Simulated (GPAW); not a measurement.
### A Ag chain with a Cl atom on top of one atom: transmission at several levels

The cell holds 14 atoms: 13 Ag and 1 Cl. Cell: a = 9.000 Å, b = 9.000 Å, c = 34.580 Å, α = 90.0°, β = 90.0°, γ = 90.0°. Regions: left lead, 6 atoms (6 Ag); channel, 2 atoms (1 Ag and 1 Cl); right lead, 6 atoms (6 Ag). Vacuum lies along a and b. The structure is stacked along c, and the current runs across the ab planes.

| Quantity | Value |
| --- | --- |
| method | GPAW LCAO, PAW setups; Landauer transmission from Green's functions with principal layers (ASE), zero bias (and 1 further level or step) |
| program | GPAW 26.7.0 |
| settings of one run | DZP basis, PBE, grid spacing 0.2 Å, smearing width 0.1 eV, energies (-2, 2, 0.05) eV, broadening 0.0001 eV, 1×1×3 SCF mesh, 11 k-points along the leads, period 10.64 Å, temperature 300 K, bias (0.1, 0.2, 0.5, 1, 1.5, 2) V |
| cost | 6 runs, 6.5 min in all on 1 thread of Arm Neoverse V1, shared host (the runs of this entry) |
| notes | The geometry was built from estimated bond lengths and not relaxed, so the numbers describe this model structure. The currents use the zero-bias T(E) throughout, which holds only while the bias is small against the distance to the nearest feature. |
| conductance | 0.107 G₀ |
| transmission at the Fermi level, mean of the spins | 0.105 |
| thermopower | -37.6 μV/K |

In the dzp basis the junction conducts 0.107 G₀ at 300 K, with T = 0.105 a spin at the Fermi level; no smaller basis tried comes within 10 % of that conductance. At the Fermi level one eigenchannel carries the current (0.11).

**The basis that the transmission of BN in line between two Sc chains needs**

The cell holds 14 atoms: 12 Sc, 1 B and 1 N. Cell: a = 9.000 Å, b = 9.000 Å, c = 36.103 Å, α = 90.0°, β = 90.0°, γ = 90.0°. Regions: left lead, 6 atoms (6 Sc); channel, 2 atoms (1 B and 1 N); right lead, 6 atoms (6 Sc). Vacuum lies along a and b. The structure is stacked along c, and the current runs across the ab planes.

| Item | Value |
| --- | --- |
| method | GPAW LCAO, PAW setups; Landauer transmission from Green's functions with principal layers (ASE), zero bias (and 1 further level or step) |
| program | GPAW 26.7.0 |
| settings of one run | DZP basis, PBE, grid spacing 0.18 Å, smearing width 0.1 eV, energies (-2, 2, 0.05) eV, broadening 0.0001 eV, 1×1×2 SCF mesh, 10 k-points along the leads, period 11.2 Å, temperature 500 K, bias (0.1, 0.2, 0.5, 1, 1.5, 2) V |
| cost | 6 runs, 27 min in all on 1 thread of Arm Neoverse V1, shared host (the runs of this entry) |
| notes | The geometry was built from estimated bond lengths and not relaxed, so the numbers describe this model structure. The run had no spin polarisation, so a magnetic state, which chains and small molecules with open shells often have, wasn’t tested. The currents use the zero-bias T(E) throughout, which holds only while the bias is small against the distance to the nearest feature. |
| conductance | 1.33 G₀ |
| transmission at the Fermi level, mean of the spins | 1.36 |

In the dzp basis the junction conducts 1.33 G₀ at 500 K, with T = 1.36 a spin at the Fermi level; no smaller basis tried comes within 10 % of that conductance. At the Fermi level the three most open eigenchannels pass 0.67, 0.67 and 0.014.

[Hosts, paths, dates, database ids (printed as entryN), source tags and the programs' standing remarks are cut or masked in the printed files.]
